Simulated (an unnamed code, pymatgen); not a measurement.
**Powder indexing, worked**

Radiation: X-rays of λ = 0.6887 Å. One phase. It contains Sr, P and H.

The pattern is calculated, not measured: kinematic powder X-ray diffraction, neutral independent atoms without anomalous dispersion, Lorentz-polarisation factor of an unpolarised beam without monochromator (pymatgen; isotropic B of 0.4 Å² (Sr), 0.73 Å² (P) and 0.84 Å² (H)). In this Laue class inequivalent planes fall at the same angle; a line is named by one strong member, which may differ between radiations. Listed are lines of intensity 0.5 or more between 1° and 35°, the first 20.

```csv
2θ (°),I
6.125,7.6
10.609,3.0
11.186,71.2
12.269,18.9
13.247,100.0
17.739,2.4
18.080,42.7
19.106,2.2
19.449,34.1
21.310,13.3
21.908,24.4
22.480,22.3
23.059,10.3
24.681,5.4
24.936,1.3
25.434,0.8
26.675,13.0
28.085,11.6
28.998,20.0
29.457,4.8
```

**Task.** Index the lines, give the cell and say what the absences tell of the space group.

A cell with hexagonal axes accounts for every line: 1/d² = 4(h² + hk + k²)/(3a²) + l²/c². Least squares over the listed lines gives 4/(3a²) = 0.069401 and 1/c² = 0.002675 Å⁻².

```
2θ (°)  1/d² obs     hkl  1/d² calc
 6.125   0.02407     003    0.02408
10.609   0.07208     101    0.07208
11.186   0.08011     012    0.08010
12.269   0.09631     006    0.09630
13.247   0.11220     104    0.11220
17.739   0.20048     107    0.20048
18.080   0.20820     110    0.20820
19.106   0.23228     113    0.23228
19.449   0.24061     018    0.24060
21.310   0.28830     202    0.28831
21.908   0.30451     116    0.30451
22.480   0.32041     024    0.32041
23.059   0.33690  1 0 10    0.33691
24.681   0.38521  0 0 12    0.38521
24.936   0.39308  0 1 11    0.39308
25.434   0.40868     027    0.40868
26.675   0.44879     208    0.44881
28.085   0.49651     122    0.49651
28.998   0.52862     214    0.52861
29.457   0.54511  0 2 10    0.54511
```

Cell: a = 4.3831 Å, c = 19.3346 Å; volume 321.7 Å³.

All indices obey -h+k+l=3n, so the lattice is rhombohedrally centred (R). The space group sets no further condition on zones or rows. Absences alone leave R3, R-3, R32, R3m and R-3m; intensities must choose among them.

The lines alone don't give the cell's content. In the model, 3 formula units of Sr2PH fill the cell, 26.8 Å³ a site, density 3.21 g/cm³.

The structure behind the pattern is Sr2PH in R-3m (no. 166):

```
site  atom    x    y       z
  6c    Sr  1/3  2/3  0.9142
  3b     P  2/3  1/3     5/6
  3a     H    0    0       0
```

The structure is made up (other elements in a known structure type) and was relaxed with DFT (PBE) in that symmetry; it need not be stable.

Run times and hardware (Sr2PH), all on 4 threads of Arm Neoverse V2, shared host:

| program | run | level | atoms | k-mesh | cutoff | wall time |
| --- | --- | --- | --- | --- | --- | --- |
| pymatgen | X-ray powder pattern | – | – | – | – | 1.3 s |
| unnamed code | cell relaxation | PBE | 4 | 8×8×8 | 420 eV | 14 s |

[Logs are printed without paths, hosts, clocks, repeated set-up lines and the standing remarks that a program may print on its own settings, such as how far it seeks lower states.]

[A formula made up here can match a known compound.]
